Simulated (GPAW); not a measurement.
**Work function of TaGe2As4 monolayer at several levels**

Wanted: work functions and dipole of TaGe2As4 monolayer, with the cost of each level.

Program: GPAW 26.7.0. Level of theory: GPAW, PAW setups; layer in a repeated cell with vacuum, relaxation of atoms and in-plane cell, in the first sound run; inputs show where later runs differ. Results are calculated unless marked as measured.

## 1. Set-up

The cell holds 7 atoms: 4 As, 2 Ge and 1 Ta. Cell: a = 3.730 Å, b = 3.730 Å, c = 23.623 Å, α = 90.0°, β = 90.0°, γ = 120.0°. Vacuum lies along c.

## 2. Relaxation

Forces are removed first; all later runs use this geometry.

run.py reads:

```python
import json
import numpy as np
from ase import Atoms
from ase.filters import FrechetCellFilter
from ase.optimize import BFGS
from gpaw import GPAW, PW

slab = Atoms(
    ['As', 'Ge', 'As', 'Ta', 'As', 'Ge', 'As'],
    positions=[
        [0.00000, 0.00000, 7.00000],
        [-0.00000, 2.15352, 7.86300],
        [-0.00000, 2.15352, 10.18300],
        [0.00000, 0.00000, 11.81161],
        [-0.00000, 2.15352, 13.44022],
        [-0.00000, 2.15352, 15.76022],
        [0.00000, 0.00000, 16.62321]],
    cell=[[3.73, 0.0, 0.0], [-1.865, 3.23027, 0.0], [0.0, 0.0, 23.6232]],
    pbc=[True, True, True],
    magmoms=[0.0, 0.0, 0.0, 1.0, 0.0, 0.0, 0.0])

slab.calc = GPAW(mode=PW(600), xc='PBE', kpts={'size': (9, 9, 1), 'gamma': True},
                 occupations={'name': 'fermi-dirac', 'width': 0.05}, nbands='200%',
                 convergence={'density': 1e-05}, maxiter=200,
                 symmetry={'tolerance': 1e-3}, txt='slab.txt')
result = {}
# The in-plane cell is free; stress needs a cell that repeats along all three vectors
path = []
opt = BFGS(FrechetCellFilter(slab, mask=[1, 1, 0, 0, 0, 1]), maxstep=0.2)
opt.attach(lambda: path.append((slab.get_potential_energy(), slab.positions.tolist(), slab.get_forces().tolist())))
result['relaxed'] = bool(opt.run(fmax=0.02, steps=45))
result['path'] = path
result['cell'] = slab.cell.tolist()
print('in-plane lattice', slab.cell.cellpar().round(4)[[0, 1, 5]])
energy = slab.get_potential_energy()
fermi = slab.calc.get_fermi_level()
v = slab.calc.get_electrostatic_potential().mean((0, 1)) - fermi
n = slab.calc.get_pseudo_density().mean((0, 1))
L = slab.cell[2, 2]
z = np.arange(len(v)) * L / len(v)
low, high = slab.positions[:, 2].min(), slab.positions[:, 2].max()
below, above = np.interp([low - 4.8, high + 4.8], z, v)
slopes = [np.interp(x, z, np.gradient(v, z)) for x in (low - 4.8, high + 4.8)]
eps = np.array([[slab.calc.get_eigenvalues(k, s) for k in range(len(slab.calc.get_ibz_k_points()))]
                for s in range(slab.calc.get_number_of_spins())]) - fermi
top, bottom = eps[eps < 0].max(), eps[eps > 0].min()
dipole = slab.get_dipole_moment()[2]
print(f'energy {energy:.4f} eV, Fermi level {fermi:.4f} eV, dipole {dipole:.5f} e A')
print(f'potential 4.8 A off the faces, from the Fermi level: lower {below:.4f} eV, upper {above:.4f} eV')
print(f'slope of the potential there: lower {slopes[0]:.5f}, upper {slopes[1]:.5f} eV/A')
print(f'nearest levels on the mesh: {top:.4f} and {bottom:.4f} eV')
print('magnetic moment', round(slab.get_magnetic_moment(), 3))
result.update(energy=energy, fermi=fermi, dipole=dipole, below=below, above=above, slopes=slopes, edges=[top, bottom],
              z=z.tolist(), v=v.tolist(), n=n.tolist(), positions=slab.positions.tolist(),
              forces=slab.get_forces(apply_constraint=False).tolist(), moments=slab.get_magnetic_moments().tolist())
json.dump(result, open('result.json', 'w'))
```

The run is started by

```bash
> OMP_NUM_THREADS=1 OPENBLAS_NUM_THREADS=1 python run.py
```

The program printed:

```text
Step          Energy          fmax
BFGS:    0      -36.887893        2.970525
BFGS:    1      -37.382748        2.407277
BFGS:    2      -38.125516        0.556429
BFGS:    3      -38.140374        0.332540
BFGS:    4      -38.148198        0.274605
BFGS:    5      -38.173369        0.366941
BFGS:    6      -38.188276        0.289499
BFGS:    7      -38.195028        0.136815
BFGS:    8      -38.196438        0.101266
BFGS:    9      -38.197280        0.104010
BFGS:   10      -38.198382        0.098249
BFGS:   11      -38.199720        0.123722
BFGS:   12      -38.201101        0.107637
BFGS:   13      -38.202013        0.078603
BFGS:   14      -38.202375        0.036595
BFGS:   15      -38.202448        0.007885
in-plane lattice [  3.7628   3.7628 120.    ]
energy -38.1926 eV, Fermi level 1.0876 eV, dipole 0.00174 e A
potential 4.8 A off the faces, from the Fermi level: lower 4.9207 eV, upper 4.9197 eV
slope of the potential there: lower -0.00007, upper 0.00057 eV/A
nearest levels on the mesh: -0.0485 and 0.0323 eV
magnetic moment -0.0
```

Wall time 62 min (1 thread of Arm Neoverse V1, shared host); peak memory 0.79 GiB.

This step gave:

- dipole along the normal: 0.001738 e·Å
- levels nearest the Fermi level on the mesh: -0.04849, 0.03226 eV from the Fermi level
- sum of the site moments: 0 μB

The electrostatic potential energy of an electron (without an applied field's), less the Fermi level, planar mean oscillates, so the rows of the table below give means over windows of 1.84 Å about each position, cut where the curve ends. Its maxima inside the range that stand out by 2 % of the span (Å: eV): 7.3: -8.73, 9.1: 2.44, 10.9: -5.82, 12.7: -5.82, 14.5: 2.44, 16.4: -8.73. Its minima: 6.7: -13.2, 7.8: -12.8, 10.3: -11.8, 11.8: -15.9, 13.3: -11.8, 15.8: -12.8, 16.9: -13.2.

Table of electrostatic potential energy of an electron (without an applied field's), less the Fermi level, planar mean by z; means over each step:

z (Å), electrostatic potential energy of an electron (without an applied field's), less the Fermi level, planar mean (eV) and a bar from the least value:
```
     0.92        4.9 ##############################
     2.76        4.9 ##############################
     4.60        4.6 #############################
     6.44       -6.2 ########
     8.28       -5.1 ##########
    10.12       -5.5 #########
    11.96      -10.3 
    13.80       -4.1 ############
    15.64       -6.9 #######
    17.48       -4.1 ############
    19.32        4.8 ##############################
    21.16        4.9 ##############################
    23.00        4.9 ##############################
```

The pseudo valence density, planar mean oscillates, so the rows of the table below give means over windows of 1 Å about each position, cut where the curve ends. Its maxima inside the range that stand out by 2 % of the span (Å: e/Å³): 6.3: 0.242, 7.3: 0.401, 8.2: 0.209, 10.0: 0.232, 11.9: 0.946, 13.6: 0.232, 15.4: 0.209, 16.3: 0.401, 17.3: 0.242. Its minima: 6.6: 0.167, 7.9: 0.0591, 9.1: 0.108, 10.3: 0.169, 13.3: 0.169, 14.5: 0.108, 15.7: 0.0591, 17.0: 0.167.

Table of pseudo valence density, planar mean by z; means over each step:

| z (Å) | pseudo valence density, planar mean (e/Å³) |
| --- | --- |
| 3 | 7.8e-5 |
| 4 | 0.00132 |
| 5 | 0.0217 |
| 6 | 0.168 |
| 7 | 0.296 |
| 8 | 0.167 |
| 9 | 0.129 |
| 10 | 0.201 |
| 11 | 0.420 |
| 12 | 0.736 |
| 13 | 0.289 |
| 14 | 0.178 |
| 15 | 0.152 |
| 16 | 0.238 |
| 17 | 0.239 |
| 18 | 0.0984 |
| 19 | 0.00762 |
| 20 | 4.6e-4 |
| 21 | 2.7e-5 |

The relaxation lowered the energy of the cell by 1.32 eV (energies extrapolated to zero smearing; the optimiser's log prints free energies). The largest force left on a free atom is 0.0079 eV/Å.

## 3. The slab's potential

The work function is the vacuum plateau of the electrostatic potential less the Fermi level; a dipole layer lets the two faces have plateaus of their own.

This step: GPAW, PAW setups; slab in vacuum (GPAW 26.7.0).

The cell differs from the one that the last finished run ended in (c 23.623 → 24.245 Å).

run.py reads:

```python
import json
import numpy as np
from ase import Atoms
from gpaw import GPAW, PW

slab = Atoms(
    ['As', 'Ge', 'As', 'Ta', 'As', 'Ge', 'As'],
    positions=[
        [0.00000, -0.00000, 7.00000],
        [0.00000, 2.17246, 8.15375],
        [0.00000, 2.17246, 10.63108],
        [-0.00000, -0.00000, 12.12268],
        [0.00000, 2.17246, 13.61429],
        [0.00000, 2.17246, 16.09162],
        [0.00000, 0.00000, 17.24536]],
    cell=[[3.76281, 0.0, 0.0], [-1.8814, 3.25868, 0.0], [0.0, 0.0, 24.2454]],
    pbc=[True, True, False],
    magmoms=[0.0, 0.0, 0.0, 1.0, 0.0, 0.0, 0.0])

slab.calc = GPAW(mode=PW(400), xc='PBE', kpts={'size': (9, 9, 1), 'gamma': True},
                 occupations={'name': 'fermi-dirac', 'width': 0.05}, nbands='200%',
                 convergence={'density': 1e-05}, maxiter=200,
                 poissonsolver={'dipolelayer': 'xy'},
                 symmetry={'tolerance': 1e-3}, txt='slab.txt')
result = {}
energy = slab.get_potential_energy()
fermi = slab.calc.get_fermi_level()
v = slab.calc.get_electrostatic_potential().mean((0, 1)) - fermi
n = slab.calc.get_pseudo_density().mean((0, 1))
L = slab.cell[2, 2]
z = np.arange(len(v)) * L / len(v)
low, high = slab.positions[:, 2].min(), slab.positions[:, 2].max()
below, above = np.interp([low - 4.8, high + 4.8], z, v)
slopes = [np.interp(x, z, np.gradient(v, z)) for x in (low - 4.8, high + 4.8)]
eps = np.array([[slab.calc.get_eigenvalues(k, s) for k in range(len(slab.calc.get_ibz_k_points()))]
                for s in range(slab.calc.get_number_of_spins())]) - fermi
top, bottom = eps[eps < 0].max(), eps[eps > 0].min()
dipole = slab.get_dipole_moment()[2]
print(f'energy {energy:.4f} eV, Fermi level {fermi:.4f} eV, dipole {dipole:.5f} e A')
print(f'potential 4.8 A off the faces, from the Fermi level: lower {below:.4f} eV, upper {above:.4f} eV')
print(f'slope of the potential there: lower {slopes[0]:.5f}, upper {slopes[1]:.5f} eV/A')
print(f'nearest levels on the mesh: {top:.4f} and {bottom:.4f} eV')
print('magnetic moment', round(slab.get_magnetic_moment(), 3))
result.update(energy=energy, fermi=fermi, dipole=dipole, below=below, above=above, slopes=slopes, edges=[top, bottom],
              z=z.tolist(), v=v.tolist(), n=n.tolist(), positions=slab.positions.tolist(),
              forces=slab.get_forces(apply_constraint=False).tolist(), moments=slab.get_magnetic_moments().tolist())
json.dump(result, open('result.json', 'w'))
```

The program printed:

```text
energy -38.1747 eV, Fermi level 0.9337 eV, dipole 0.00059 e A
potential 4.8 A off the faces, from the Fermi level: lower 4.9141 eV, upper 4.9259 eV
slope of the potential there: lower -0.00035, upper 0.00035 eV/A
nearest levels on the mesh: -0.0484 and 0.0322 eV
magnetic moment 0.0
```

Wall time 3.2 min (1 thread); peak memory 0.33 GiB.

This step gave:

| Property | Result |
| --- | --- |
| dipole along the normal | 5.88e-4 e·Å |
| levels nearest the Fermi level on the mesh | -0.04842, 0.03216 eV from the Fermi level |
| upper work function | 4.926 eV |
| lower work function | 4.914 eV |

The electrostatic potential energy of an electron (without an applied field's), less the Fermi level, planar mean oscillates, so the rows of the table below give means over windows of 1.84 Å about each position, cut where the curve ends. Its maxima inside the range that stand out by 2 % of the span (Å: eV): 7.6: -8.73, 9.4: 2.44, 11.3: -5.80, 13.0: -5.79, 14.8: 2.45, 16.7: -8.73. Its minima: 7.0: -13.2, 8.1: -12.8, 10.6: -11.8, 12.1: -15.9, 13.6: -11.8, 16.1: -12.8, 17.2: -13.2.

Table of electrostatic potential energy of an electron (without an applied field's), less the Fermi level, planar mean by z; means over each step:

| z (Å) | electrostatic potential energy of an electron (without an applied field's), less the Fermi level, planar mean (eV) |
| --- | --- |
| 0.92 | 4.91 |
| 2.76 | 4.91 |
| 4.60 | 4.79 |
| 6.44 | -4.00 |
| 8.28 | -7.04 |
| 10.12 | -4.06 |
| 11.96 | -10.3 |
| 13.80 | -5.58 |
| 15.64 | -5.00 |
| 17.48 | -6.30 |
| 19.32 | 4.62 |
| 21.16 | 4.92 |
| 23.00 | 4.93 |

The pseudo valence density, planar mean by z:

| z (Å) | pseudo valence density, planar mean (e/Å³) |
| --- | --- |
| 0.00 | 0 |
| 0.65 | 0 |
| 1.30 | 0 |
| 1.95 | 1.2e-6 |
| 2.60 | 7.6e-6 |
| 3.25 | 4.7e-5 |
| 3.90 | 2.9e-4 |
| 4.55 | 0.00179 |
| 5.20 | 0.0111 |
| 5.84 | 0.0657 |
| 6.49 | 0.237 |
| 7.14 | 0.226 |
| 7.79 | 0.345 |
| 8.44 | 0.175 |
| 9.09 | 0.120 |
| 9.74 | 0.144 |
| 10.39 | 0.208 |
| 11.04 | 0.343 |
| 11.69 | 0.573 |
| 12.34 | 0.829 |
| 12.99 | 0.377 |
| 13.64 | 0.167 |
| 14.29 | 0.195 |
| 14.94 | 0.107 |
| 15.59 | 0.212 |
| 16.24 | 0.149 |
| 16.89 | 0.352 |
| 17.53 | 0.224 |
| 18.18 | 0.112 |
| 18.83 | 0.0205 |
| 19.48 | 0.00329 |
| 20.13 | 5.3e-4 |
| 20.78 | 8.6e-5 |
| 21.43 | 1.4e-5 |
| 22.08 | 2.3e-6 |
| 22.73 | 0 |
| 23.38 | 0 |
| 24.03 | 0 |

The potential is flat to 3.5e-4 eV/Å where it is read, so the vacuum is wide enough.

## 4. OptPBE vdW: xc = "optPBE-vdW"

The same geometry under optPBE-vdW, to see how far the functional moves the levels against the vacuum (the van der Waals functionals take revPBE setups).

Changes to run.py since step 3:

```diff
@@ -19,3 +19,3 @@
 
-slab.calc = GPAW(mode=PW(400), xc='PBE', kpts={'size': (9, 9, 1), 'gamma': True},
+slab.calc = GPAW(mode=PW(400), xc='optPBE-vdW', kpts={'size': (9, 9, 1), 'gamma': True},
                  occupations={'name': 'fermi-dirac', 'width': 0.05}, nbands='200%',
```

The program printed:

```text
energy -124.1486 eV, Fermi level 0.8456 eV, dipole 0.00059 e A
potential 4.8 A off the faces, from the Fermi level: lower 5.1041 eV, upper 5.1160 eV
slope of the potential there: lower -0.00041, upper 0.00041 eV/A
nearest levels on the mesh: -0.0448 and 0.0258 eV
magnetic moment 0.0
```

It took 3.3 min on 1 thread; peak memory 0.53 GiB.

This step gave:

```
dipole along the normal                    : 5.85e-4 e·Å
levels nearest the Fermi level on the mesh : -0.04479, 0.02585 eV from the Fermi level
upper work function                        : 5.116 eV
lower work function                        : 5.104 eV
```

The electrostatic potential energy of an electron (without an applied field's), less the Fermi level, planar mean oscillates, so the rows of the table below give means over windows of 1.84 Å about each position, cut where the curve ends. Its maxima inside the range that stand out by 2 % of the span (Å: eV): 7.6: -8.72, 9.4: 2.41, 11.3: -5.81, 13.0: -5.81, 14.8: 2.42, 16.7: -8.71. Its minima: 7.0: -13.2, 8.1: -12.8, 10.6: -11.8, 12.1: -15.9, 13.6: -11.8, 16.1: -12.8, 17.2: -13.2.

Table of electrostatic potential energy of an electron (without an applied field's), less the Fermi level, planar mean by z; means over each step:

| z (Å) | electrostatic potential energy of an electron (without an applied field's), less the Fermi level, planar mean (eV) |
| --- | --- |
| 0.92 | 5.10 |
| 2.76 | 5.10 |
| 4.60 | 4.96 |
| 6.44 | -3.96 |
| 8.28 | -7.04 |
| 10.12 | -4.07 |
| 11.96 | -10.3 |
| 13.80 | -5.58 |
| 15.64 | -5.01 |
| 17.48 | -6.28 |
| 19.32 | 4.78 |
| 21.16 | 5.11 |
| 23.00 | 5.12 |

The pseudo valence density, planar mean oscillates, so the rows of the table below give means over windows of 1 Å about each position, cut where the curve ends. Its maxima inside the range that stand out by 2 % of the span (Å: e/Å³): 6.5: 0.236, 7.6: 0.408, 8.7: 0.212, 10.2: 0.237, 12.1: 0.972, 14.1: 0.237, 15.6: 0.212, 16.7: 0.408, 17.8: 0.236. Its minima: 6.9: 0.167, 8.2: 0.0646, 9.3: 0.106, 10.6: 0.167, 13.6: 0.167, 14.9: 0.106, 16.0: 0.0646, 17.3: 0.167.

The pseudo valence density, planar mean by z; means over each step:

z (Å), pseudo valence density, planar mean (e/Å³) and a bar:
```
        3      0.000 
        4      0.001 
        5      0.010 
        6      0.112 ####
        7      0.249 ##########
        8      0.224 #########
        9      0.147 ######
       10      0.183 #######
       11      0.306 ############
       12      0.749 ##############################
       13      0.391 ################
       14      0.200 ########
       15      0.131 #####
       16      0.179 #######
       17      0.286 ###########
       18      0.157 ######
       19      0.019 #
       20      0.001 
       21      0.000
```

Force by atom:

| atom | x (eV/Å) | y (eV/Å) | z (eV/Å) | size |
| --- | --- | --- | --- | --- |
| As1 | 0.000 | 0.000 | -0.184 | 0.184 |
| Ge2 | 0.000 | 0.000 | 0.058 | 0.058 |
| As3 | 0.000 | 0.000 | -0.136 | 0.136 |
| Ta4 | 0.000 | 0.000 | 0.000 | 0.000 |
| As5 | 0.000 | 0.000 | 0.136 | 0.136 |
| Ge6 | 0.000 | 0.000 | -0.058 | 0.058 |
| As7 | 0.000 | 0.000 | 0.184 | 0.184 |

The upper face's work function is 5.116 eV, against 4.926 eV in the first plane-wave PBE run at this geometry.

## 5. Self-consistent run: xc = "revPBE"

The same geometry under revPBE, to see how far the functional moves the levels against the vacuum.

Changes to run.py since step 4:

```diff
@@ -19,3 +19,3 @@
 
-slab.calc = GPAW(mode=PW(400), xc='optPBE-vdW', kpts={'size': (9, 9, 1), 'gamma': True},
+slab.calc = GPAW(mode=PW(400), xc='revPBE', kpts={'size': (9, 9, 1), 'gamma': True},
                  occupations={'name': 'fermi-dirac', 'width': 0.05}, nbands='200%',
```

The program printed:

```text
energy -36.0904 eV, Fermi level 1.0282 eV, dipole 0.00059 e A
potential 4.8 A off the faces, from the Fermi level: lower 4.8132 eV, upper 4.8251 eV
slope of the potential there: lower -0.00036, upper 0.00036 eV/A
nearest levels on the mesh: -0.0491 and 0.0336 eV
magnetic moment 0.0
```

Wall time 3.4 min (1 thread); peak memory 0.33 GiB.

Numbers from this step:

```yaml
levels_nearest_the_fermi_level_on_the_mesh: -0.04910, 0.03357 eV from the Fermi level
upper_work_function: 4.825 eV
lower_work_function: 4.813 eV
```

The upper face's work function is 4.825 eV, against 4.926 eV in the first plane-wave PBE run at this geometry.

## 6. Self-consistent run: xc = "vdW-DF2"

The same geometry under vdW-DF2, to see how far the functional moves the levels against the vacuum (the van der Waals functionals take revPBE setups).

Changes to run.py since step 5:

```diff
@@ -19,3 +19,3 @@
 
-slab.calc = GPAW(mode=PW(400), xc='revPBE', kpts={'size': (9, 9, 1), 'gamma': True},
+slab.calc = GPAW(mode=PW(400), xc='vdW-DF2', kpts={'size': (9, 9, 1), 'gamma': True},
                  occupations={'name': 'fermi-dirac', 'width': 0.05}, nbands='200%',
```

The program printed:

```text
energy -565.3863 eV, Fermi level 0.8707 eV, dipole 0.00058 e A
potential 4.8 A off the faces, from the Fermi level: lower 5.2076 eV, upper 5.2194 eV
slope of the potential there: lower -0.00165, upper 0.00165 eV/A
nearest levels on the mesh: -0.0378 and 0.0159 eV
magnetic moment 0.0
```

It took 3.5 min on 1 thread; peak memory 0.53 GiB.

This step gave:

| Quantity | Value |
| --- | --- |
| dipole along the normal | 5.84e-4 e·Å |
| levels nearest the Fermi level on the mesh | -0.03782, 0.01591 eV from the Fermi level |
| upper work function | 5.219 eV |
| lower work function | 5.208 eV |

Electrostatic potential energy of an electron (without an applied field's), less the Fermi level, planar mean against z:

| z (Å) | electrostatic potential energy of an electron (without an applied field's), less the Fermi level, planar mean (eV) |
| --- | --- |
| 0.0 | 5.21 |
| 0.5 | 5.21 |
| 1.0 | 5.21 |
| 1.5 | 5.21 |
| 2.0 | 5.21 |
| 2.5 | 5.21 |
| 3.0 | 5.21 |
| 3.5 | 5.20 |
| 4.0 | 5.19 |
| 4.5 | 5.15 |
| 5.0 | 5.01 |
| 5.5 | 4.49 |
| 6.0 | 2.54 |
| 6.5 | -4.00 |
| 7.0 | -13.1 |
| 7.5 | -9.12 |
| 8.0 | -12.3 |
| 8.5 | -7.38 |
| 9.0 | 0.431 |
| 9.5 | 2.14 |
| 10.0 | -1.58 |
| 10.5 | -10.9 |
| 11.0 | -8.30 |
| 11.5 | -7.39 |
| 12.0 | -15.6 |
| 12.5 | -11.5 |
| 13.0 | -6.06 |
| 13.5 | -11.6 |
| 14.0 | -6.06 |
| 14.5 | 1.17 |
| 15.0 | 1.88 |
| 15.5 | -2.64 |
| 16.0 | -12.0 |
| 16.5 | -9.51 |
| 17.0 | -11.8 |
| 17.5 | -9.50 |
| 18.0 | 0.222 |
| 18.5 | 3.86 |
| 19.0 | 4.85 |
| 19.5 | 5.12 |
| 20.0 | 5.19 |
| 20.5 | 5.21 |
| 21.0 | 5.22 |
| 21.5 | 5.22 |
| 22.0 | 5.22 |
| 22.5 | 5.22 |
| 23.0 | 5.22 |
| 23.5 | 5.22 |
| 24.0 | 5.22 |

The upper face's work function is 5.219 eV, against 4.926 eV in the first plane-wave PBE run at this geometry.

## 7. Self-consistent run: xc = "RPBE"

The same geometry under RPBE, to see how far the functional moves the levels against the vacuum.

Changes to run.py since step 6:

```diff
@@ -19,3 +19,3 @@
 
-slab.calc = GPAW(mode=PW(400), xc='vdW-DF2', kpts={'size': (9, 9, 1), 'gamma': True},
+slab.calc = GPAW(mode=PW(400), xc='RPBE', kpts={'size': (9, 9, 1), 'gamma': True},
                  occupations={'name': 'fermi-dirac', 'width': 0.05}, nbands='200%',
```

The program printed:

```text
energy -35.7222 eV, Fermi level 1.0482 eV, dipole 0.00058 e A
potential 4.8 A off the faces, from the Fermi level: lower 4.8097 eV, upper 4.8215 eV
slope of the potential there: lower -0.00036, upper 0.00036 eV/A
nearest levels on the mesh: -0.0492 and 0.0339 eV
magnetic moment 0.0
```

Run time: 3.5 min. Hardware: 1 thread; peak memory 0.33 GiB.

Numbers from this step:

```yaml
levels_nearest_the_fermi_level_on_the_mesh: -0.04919, 0.03395 eV from the Fermi level
upper_work_function: 4.822 eV
lower_work_function: 4.810 eV
```

The upper face's work function is 4.822 eV, against 4.926 eV in the first plane-wave PBE run at this geometry.

(Continued in part 2 of 2.)

[Logs are printed without paths, hosts, clocks, repeated set-up lines and the standing remarks that a program may print on its own settings, such as how far it seeks lower states.]

[Hosts, paths, dates, database ids (printed as entryN), source tags and the programs' standing remarks are cut or masked in the printed files.]
